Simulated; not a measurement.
Records of electronic-structure calculations.

## A hypothetical structure for SrMn4

The structure is tetragonal, space group I4/mmm (No. 139). Conventional cell: a = 3.929 Å, b = 3.929 Å, c = 9.989 Å, α = 90.00°, β = 90.00°, γ = 90.00°. Nearest to Sr lie 16 Mn at 3.12 to 3.18 Å. Mn has 8 Mn at 2.24 to 2.78 Å and 4 Sr at 3.18 Å nearest. Nearest to Mn lie 5 Mn at 2.24 to 2.83 Å and 4 Sr at 3.12 Å. Farther neighbours are not listed.

```xyz
5
Lattice="-1.9647 1.9647 4.9947 1.9647 -1.9647 4.9947 1.9647 1.9647 -4.9947" Properties=species:S:1:pos:R:3 pbc="T T T"
Sr    0.0000    0.0000    0.0000
Mn    1.9647    0.0000    2.4973
Mn    0.0000    1.9647    2.4973
Mn    0.0000    0.0000    6.4101
Mn    0.0000    0.0000    3.5792
```

- method: DFT, PBEsol, plane-wave PAW, files of the set soft_1, scalar-relativistic, ferromagnetic start, cell and ions relaxed at zero pressure; PAW set soft_1
- program: unnamed code
- settings: cutoff 420 eV, 9×9×9 k-mesh, Fermi-Dirac occupations, smearing width 0.05 eV, collinear spin, PAW set soft 1, starting moments 0 4 4 4 4 μB
- cost: 1 run, 2.2 min in all on 4 threads of Arm Neoverse V2, shared host (the runs of this entry)
- notes: The run is spin-polarised, with a total moment of -0.41 μB a cell (absolute 3.88). The program’s warnings: seeded moment not kept.
- space group, relaxed: I4/mmm
- conventional cell: a = 3.929, b = 3.929, c = 9.989 Å; α = 90.0°, β = 90.0°, γ = 90.0°
- volume per atom: 15.42 Å³ (guess 18.24)
- total moment: 0.41 μB in the cell of 5 atoms

SrMn4 relaxes to I4/mmm with a = 3.929, b = 3.929 and c = 9.989 Å. The guessed volume was 18 % too large.

[Logs are printed without paths, hosts, clocks, repeated set-up lines and the standing remarks that a program may print on its own settings, such as how far it seeks lower states.]

[Hosts, paths, dates, database ids (printed as entryN), source tags and the programs' standing remarks are cut or masked in the printed files.]
